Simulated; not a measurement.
# PtSe2/PtSe2 (commensurate twisted bilayer): band gap by G0W0 on PBE

How far does one-shot GW move the PBE gap of PtSe2/PtSe2 (commensurate twisted bilayer)?

Program: an electronic-structure code. Level of theory: PBE, then G0W0 on it, plane waves, PAW. Results are calculated unless marked as measured.

Most raw output is cut from this account.

## Step 1: The starting structure

The cell holds 42 atoms: 14 Pt and 28 Se. Cell: a = 9.895 Å, b = 9.895 Å, c = 44.500 Å, α = 90.0°, β = 90.0°, γ = 120.0°. It derives from Pt1Se2. Regions: layer 1 (PtSe2), 21 atoms (7 Pt and 14 Se); layer 2 (PtSe2), 21 atoms (7 Pt and 14 Se). Vacuum lies along c.

The start is a generated structure, not a measured one. At the settings of the band run the largest force is still 0.10 eV/Å. Spin-orbit coupling is left out unless a step names it. The Coulomb interaction is cut off across the vacuum.

## Step 2: Relaxing the structure

Gaps follow bond lengths, so the structure is brought to rest first.

This step: DFT, PBE-D3(BJ), plane waves, PAW; PAW set soft_1.

File input.yaml:

```yaml
crystal:
  lattice:
    - [9.8951099034, 0.0, 0.0]
    - [-4.9475549517, 8.5694165496, 0.0]
    - [0.0, 0.0, 44.5]
  atoms:
    - { symbol: Pt, position: [0.380952381, 0.4761904762, 0.4323595506] }
    - { symbol: Pt, position: [0.5238095238, 0.9047619048, 0.4323595506] }
    - { symbol: Pt, position: [0.6666666667, 0.3333333333, 0.4323595506] }
    - { symbol: Pt, position: [0.8095238095, 0.7619047619, 0.4323595506] }
    - { symbol: Pt, position: [0.9523809524, 0.1904761905, 0.4323595506] }
    - { symbol: Pt, position: [0.0952380952, 0.619047619, 0.4323595506] }
    - { symbol: Pt, position: [0.2380952381, 0.0476190476, 0.4323595506] }
    - { symbol: Se, position: [0.5714285714, 0.7142857143, 0.4617977528] }
[... 30 atom lines left out ...]
    - { symbol: Se, position: [0.380952381, 0.9047619048, 0.5382022472] }
    - { symbol: Se, position: [0.6666666667, 0.3333333333, 0.5382022472] }
    - { symbol: Se, position: [0.9523809524, 0.7619047619, 0.5382022472] }
    - { symbol: Se, position: [0.2380952381, 0.1904761905, 0.5382022472] }
  periodic: [true, true, false]
kpoints:
  mp_grid: { grid: [3, 3, 1] }
hamiltonian:
  xc: pbe
  dispersion: d3bj
  pseudopotentials: { kind: paw, paw: { folder: soft_1 } }
scf:
  occupations: { method: fermi_dirac, width: 0.02 }
relax:
  f_tol: 0.02
  max_steps: 100
```

The run is started by

```
> dft run input.yaml --threads 32 --pin off --max-ram 82944MiB --backend cuda --events-out ev --progress --plain --runs-dir out --devices 1 --max-vram 78GiB
```

It took 16 s on 1 × NVIDIA GB200 (shared by 2 runs) with 32 threads of Arm Neoverse V2, shared host; peak memory 1.8 GiB.

Relaxation path:

| step | energy less that of the first step (eV) | largest force component (eV/Å) |
| --- | --- | --- |
| 1 | 0.0000 | 0.0832 |
| 2 | -0.1608 | 0.1315 |
| 3 | -0.1611 | 0.1375 |
| 4 | -0.1712 | 0.0241 |
| 5 | -0.1712 | 0.0240 |
| 6 | -0.1731 | 0.0030 |

The run keeps the 3 symmetry operations that it works with, so distortions that break them were not tested.

The atoms that moved most (Å):

| atom | dx | dy | dz | length |
| --- | --- | --- | --- | --- |
| Se34 | 0.000 | 0.000 | -0.232 | 0.232 |
| Se11 | 0.000 | 0.000 | 0.231 | 0.231 |
| Pt28 | -0.004 | 0.002 | -0.215 | 0.215 |
| Pt27 | 0.000 | -0.004 | -0.215 | 0.215 |
| Pt25 | 0.003 | 0.002 | -0.215 | 0.215 |
| Pt5 | -0.001 | -0.008 | 0.214 | 0.214 |
| Pt4 | 0.007 | 0.003 | 0.214 | 0.214 |
| Pt7 | -0.006 | 0.004 | 0.214 | 0.214 |

## Step 3: The PBE band structure

The cheap functional maps the bands first; the places of the edges decide which points the dearer methods must see.

This step: DFT, PBE, plane waves, PAW; PAW set soft_1.

The cell differs from the one that the last finished run ended in (c 44.500 → 39.800 Å).

File input.yaml:

```yaml
crystal:
  lattice:
    - [9.8951099034, 0.0, 0.0]
    - [-4.9475549517, 8.5694165496, 0.0]
    - [0.0, 0.0, 39.8]
  atoms:
    - { symbol: Pt, position: [0.3824091769, 0.4769023565, 0.4288646079] }
    - { symbol: Pt, position: [0.5230976435, 0.9055068205, 0.4288646079] }
    - { symbol: Pt, position: [0.6666666667, 0.3333333333, 0.4286560227] }
    - { symbol: Pt, position: [0.8104351761, 0.7622944717, 0.429761595] }
    - { symbol: Pt, position: [0.9518592956, 0.1895648239, 0.429761595] }
    - { symbol: Pt, position: [0.0944931795, 0.6175908231, 0.4288646079] }
    - { symbol: Pt, position: [0.2377055283, 0.0481407044, 0.429761595] }
    - { symbol: Se, position: [0.5717596631, 0.716950954, 0.461373921] }
[... 30 atom lines left out ...]
    - { symbol: Se, position: [0.38536982, 0.9065682135, 0.5387326581] }
    - { symbol: Se, position: [0.6666666667, 0.3333333333, 0.5383963088] }
    - { symbol: Se, position: [0.9526486473, 0.7614527447, 0.5375603505] }
    - { symbol: Se, position: [0.2385472553, 0.1911959025, 0.5375603505] }
  periodic: [true, true, false]
kpoints:
  mp_grid: { grid: [3, 3, 1] }
  band_path:
    path:
      - [0, 0, 0]
      - [0.5, 0, 0]
      - [0.3333333333333, 0.3333333333333, 0]
      - [0, 0, 0]
    npoints: 10
hamiltonian:
  xc: pbe
  pseudopotentials: { kind: paw, paw: { folder: soft_1 } }
scf:
  occupations: { method: fermi_dirac, width: 0.02 }
  n_extra_bands: 18
output:
  eigenvalues: true
  forces: true
  stress: true
```

Run time: 30 s. Hardware: 1 × NVIDIA GB200 (shared by 2 runs) with 32 threads; peak memory 2.2 GiB.

This step gave:

| Quantity | Value |
| --- | --- |
| filled bands | 350 |
| gap | 0.6160 eV |
| valence top at | k = (0.400, 0.000, 0.000) |
| conduction bottom at | k = (0.383, 0.233, 0.000) |
| least direct gap | 0.7027 eV |
| cell height | 39.80 Å |
| thickness between outer atoms | 8.279 Å |
| ionisation potential (top face) | 5.094 eV |
| electron affinity (top face) | 4.478 eV |

In a supercell the zone is folded, so edges from different points of the primitive zone can meet at one k.

The electronic bands at the labelled points (eV, zero at the top of the highest nominally filled band):

| point | band 347 | band 348 | band 349 | band 350 | band 351 | band 352 | band 353 | band 354 |
| --- | --- | --- | --- | --- | --- | --- | --- | --- |
| Γ | -0.68 | -0.63 | -0.63 | -0.37 | 0.87 | 0.87 | 0.94 | 0.95 |
| halfway | -0.67 | -0.63 | -0.43 | -0.07 | 0.78 | 0.83 | 0.87 | 0.87 |
| M | -0.76 | -0.71 | -0.14 | -0.05 | 0.83 | 0.85 | 0.92 | 0.92 |
| halfway | -0.77 | -0.54 | -0.19 | -0.12 | 0.65 | 0.81 | 0.82 | 1.01 |
| K | -0.81 | -0.32 | -0.30 | -0.23 | 0.66 | 0.66 | 0.68 | 1.10 |
| halfway | -0.67 | -0.56 | -0.43 | -0.04 | 0.79 | 0.80 | 0.90 | 0.91 |
| Γ | -0.68 | -0.63 | -0.63 | -0.37 | 0.87 | 0.87 | 0.94 | 0.95 |

## Step 4: One-shot GW

G0W0 replaces the xc potential by the self-energy, built once from these orbitals. Only a window of levels is corrected, while the sums run over the empty bands that the input names. This step takes PAW set soft_1 files.

This step: G0W0 on PBE, plane waves, PAW; PAW set soft_1.

input.yaml, as its differences from that of step 3:

```diff
@@ -51,9 +51,2 @@
   mp_grid: { grid: [3, 3, 1] }
-  band_path:
-    path:
-      - [0, 0, 0]
-      - [0.5, 0, 0]
-      - [0.3333333333333, 0.3333333333333, 0]
-      - [0, 0, 0]
-    npoints: 10
 hamiltonian:
@@ -62,7 +55,9 @@
 scf:
-  occupations: { method: fermi_dirac, width: 0.02 }
-  n_extra_bands: 18
-output:
-  eigenvalues: true
-  forces: true
-  stress: true
+  occupations: { method: fixed }
+  convergence: { dr2_threshold: 1.0e-10 }
+gw:
+  n_empty_bands: 1938
+  ecut_chi: 52.0
+  qp_bands: [v4, c4]
+  qp_kpoints: band_edges
+  screening: { model: contour_deformation }
```

It took 3.9 min on 1 × NVIDIA GB200 (shared by 2 runs) with 32 threads; peak memory 15 GiB; 7.2 min of CPU time.

Numbers from this step:

```yaml
bands_summed: 2288
plane_waves_in_the_screening_matrix: 2825
q_points_in_the_mesh: 9
g0w0_gap_on_the_mesh: 1.190 eV
k_of_the_valence_top: 0, 0.3333, 0
k_of_the_conduction_bottom: 0.3333, 0.3333, 0
starting_gap_on_the_mesh: 0.6616 eV
z_at_the_valence_top: 0.7171
z_at_the_conduction_bottom: 0.7260
least_direct_g0w0_gap_on_the_computed_points: 1.291 eV
```

The gap on the mesh goes from 0.66 eV to 1.19 eV, a correction of +0.53 eV. Between the two edge states, bare exchange in place of the xc potential would open the gap by 4.16 eV, and correlation takes back 3.63 eV. The start differs from the 0.62 eV found before because this mesh misses an edge.

Limits: finite bands, cutoff and mesh; coarse mesh for a sheet; no spin polarisation; d states lean on the start; no spin-orbit coupling. v1 is the top filled band, c1 the lowest empty one. Levels before and after the correction, in eV, zero at the valence-band top of each column:

|  | conduction bottom | valence top |
| --- | --- | --- |
| Kohn-Sham | 0.66 | 0.00 |
| G0W0 | 1.19 | 0.00 |

|  | level | occupation | energy (eV) |
| --- | --- | --- | --- |
| Kohn-Sham | (0 0.333 0) v3 | 2 | -0.642 |
| Kohn-Sham | (0 0.333 0) v2 | 2 | -0.335 |
| Kohn-Sham | (0 0.333 0) v1 | 2 | 0.000 |
| Kohn-Sham | (0 0.333 0) c1 | 0 | 0.751 |
| Kohn-Sham | (0 0.333 0) c2 | 0 | 0.856 |
| Kohn-Sham | (0 0.333 0) c3 | 0 | 0.886 |
| Kohn-Sham | (0.333 0.333 0) v3 | 2 | -0.310 |
| Kohn-Sham | (0.333 0.333 0) v2 | 2 | -0.299 |
| Kohn-Sham | (0.333 0.333 0) v1 | 2 | -0.222 |
| Kohn-Sham | (0.333 0.333 0) c1 | 0 | 0.662 |
| Kohn-Sham | (0.333 0.333 0) c2 | 0 | 0.665 |
| Kohn-Sham | (0.333 0.333 0) c3 | 0 | 0.685 |
| G0W0 | (0 0.333 0) v3 | 2 | -0.692 |
| G0W0 | (0 0.333 0) v2 | 2 | -0.348 |
| G0W0 | (0 0.333 0) v1 | 2 | 0.000 |
| G0W0 | (0 0.333 0) c1 | 0 | 1.291 |
| G0W0 | (0 0.333 0) c2 | 0 | 1.397 |
| G0W0 | (0 0.333 0) c3 | 0 | 1.434 |
| G0W0 | (0.333 0.333 0) v3 | 2 | -0.322 |
| G0W0 | (0.333 0.333 0) v2 | 2 | -0.304 |
| G0W0 | (0.333 0.333 0) v1 | 2 | -0.215 |
| G0W0 | (0.333 0.333 0) c1 | 0 | 1.190 |
| G0W0 | (0.333 0.333 0) c2 | 0 | 1.196 |
| G0W0 | (0.333 0.333 0) c3 | 0 | 1.218 |

The parts of the quasiparticle energy at the two band edges (eV; QP = start + Σx + Σc − Vxc):

| run | edge | start | Σx | Σc | Vxc | Z | QP |
| --- | --- | --- | --- | --- | --- | --- | --- |
| G0W0 | valence top | -5.10 | -18.51 | 1.49 | -17.11 | 0.72 | -5.01 |
| G0W0 | conduction bottom | -4.44 | -16.40 | -2.14 | -19.16 | 0.73 | -3.82 |

The mesh misses an edge: the PBE gap is 0.66 eV on it and 0.62 eV over path and its own mesh together. Taking the shift of +0.53 eV as rigid gives 1.14 eV for the zone.

## Step 5: Spin-orbit coupling

Spin-orbit coupling can split or shift the edges; a non-collinear run measures by how much.

This step: DFT, PBE with spin-orbit coupling, plane waves, PAW; PAW set soft_1.

input.yaml, as its differences from that of step 4:

```diff
@@ -51,13 +51,23 @@
   mp_grid: { grid: [3, 3, 1] }
+  band_path:
+    path:
+      - [0.0, 0.0, 0.0]
+      - [0.5, 0.0, 0.0]
+      - [0.3333333333, 0.3333333333, 0.0]
+      - [0.4, 0.0, 0.0]
+      - [0.3833333333, 0.2333333333, 0.0]
+      - [0.2333333333, 0.2333333333, 0.0]
+    npoints: 1
 hamiltonian:
   xc: pbe
-  pseudopotentials: { kind: paw, paw: { folder: soft_1 } }
+  pseudopotentials: { kind: paw_fr, paw: { folder: soft_1 } }
 scf:
-  occupations: { method: fixed }
-  convergence: { dr2_threshold: 1.0e-10 }
-gw:
-  n_empty_bands: 1938
-  ecut_chi: 52.0
-  qp_bands: [v4, c4]
-  qp_kpoints: band_edges
-  screening: { model: contour_deformation }
+  occupations: { method: fermi_dirac, width: 0.02 }
+  n_extra_bands: 36
+magnetization:
+  noncollinear: true
+  spin_orbit: true
+output:
+  eigenvalues: true
+  forces: true
+  stress: true
```

Elapsed: 29 s, on 1 × NVIDIA GB200 (shared by 2 runs) with 32 threads; peak memory 12 GiB.

This step gave:

- gap: 0.5943 eV
- valence top at: k = (0.233, 0.233, 0.000)
- conduction bottom at: k = (0.383, 0.233, 0.000)
- least direct gap: 0.6561 eV
- cell height: 39.80 Å
- thickness between outer atoms: 8.279 Å
- ionisation potential (top face): 5.054 eV
- electron affinity (top face): 4.459 eV

The gap stands −0.02 eV against PBE, and the valence top moves to (0.233, 0.233, 0.000).

With spin-orbit coupling the PBE gap goes from 0.616 eV to 0.594 eV, a change of −0.022 eV, read at the same corners and edge points and on the mesh. Added to the G0W0 gap, 1.145 eV (1.190 eV on the mesh, less 0.046 eV for edges off it), it gives 1.123 eV.

## Step 6: Outcome

```
PBE gap                              : 0.62 eV, in a supercell, where edges may be folded
G0W0 gap on the mesh                 : 1.19 eV, from k = (0.000, 0.333, 0.000) to k = (0.333, 0.333, 0.000)
G0W0 gap over the zone (rigid shift) : 1.14 eV
with the spin-orbit change           : 1.12 eV
GW settings                          : 3×3×1 mesh, 1938 empty bands, screening to 52 eV, PAW set soft_1 files
known limits                         : not at the basis limit; coarse mesh for a sheet; no spin polarisation; d states lean on the start
```

In words: G0W0 changes the gap by +0.53 eV, from 0.66 eV to 1.19 eV on the mesh: the valence edge shifts by +0.09 eV and the conduction edge by +0.62 eV on the run's own scale; in a sheet such absolute shifts are far from their band limit. Z is 0.72 and 0.73 at the edges, as usual for well-defined quasiparticles. The GW step took 3.9 min, about 7.7 times the 30 s of the PBE step. Bands and cutoff are finite, so the gap is not at the basis limit. The miss can reach some tenths of an eV and take either sign; the mesh is an error of its own. The coupling also moves a band edge to another k point, so its change of the gap does not carry over to G0W0 exactly. The mesh in the plane is coarse for a sheet; gap and any exciton binding can still move on denser ones. The runs have no spin polarisation. For a closed low-spin shell that is the natural state; where a d or f shell is open it is a constraint, and the gap is then not the crystal's own. With d states at the gap, one-shot GW leans hard on its start.

[Paths, hosts, dates, memory and timing lines, banners, echoed tables and standing remarks are left out of the program output.]

[Logs are printed without paths, hosts, clocks, repeated set-up lines and the standing remarks that a program may print on its own settings, such as how far it seeks lower states.]

[Runs of the session that timed out or met a known fault of the program may be left out.]

[Cells called generated may have been cut or substituted from an entry of the Crystallography Open Database or the Materials Project.]

[Hosts, paths, dates, database ids (printed as entryN), source tags and the programs' standing remarks are cut or masked in the printed files.]
